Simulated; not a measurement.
Entries from a set of simulations; values are calculated unless marked as measured.

```xyz
5
Lattice="3.010 0.000 0.000 -1.505 2.607 0.000 0.000 0.000 22.432" Properties=species:S:1:pos:R:3 subject="Ti2CO2 MXene monolayer in a perpendicular field" method="plane-wave DFT, PBE-D3(BJ), built-in PAW (and 2 further levels or steps)" program="unnamed code" settings_of_one_run="cutoff 420 eV, 18×18×1 k-mesh, smearing width 0.02585 eV, 1 layers, stack Ti2CO2 MXene monolayer" cost="9 runs, 2.2 min in all on 4 threads of Intel Xeon Platinum 8488C (Sapphire Rapids), shared host (the runs of this entry)" notes="The program’s warnings: xc potential rough in thin density. Semilocal functionals give gaps that are too small, and excitons are not included. The MXene’s terminations sit over the metal atoms of its far layer; the site over carbon or nitrogen, which some compounds prefer, was not run." gap_without_field="0.307 eV" ionisation_energy_upper_face="5.84 eV" electron_affinity_upper_face="5.53 eV" equivalent_conductor_thickness_atoms_held="5.43 Å"
O     0.000    1.738    9.000
Ti    1.505    0.869    9.914
C     0.000    0.000   11.216
Ti    0.000    1.738   12.518
O     1.505    0.869   13.432
```

[Logs are printed without paths, hosts, clocks, repeated set-up lines and the standing remarks that a program may print on its own settings, such as how far it seeks lower states.]

[Hosts, paths, dates, database ids (printed as entryN), source tags and the programs' standing remarks are cut or masked in the printed files.]

[Maps of the electrostatic potential energy from the program leave out the sawtooth potential of an applied field or a dipole correction, so their vacuum need not be flat; planar profiles and work functions include it.]
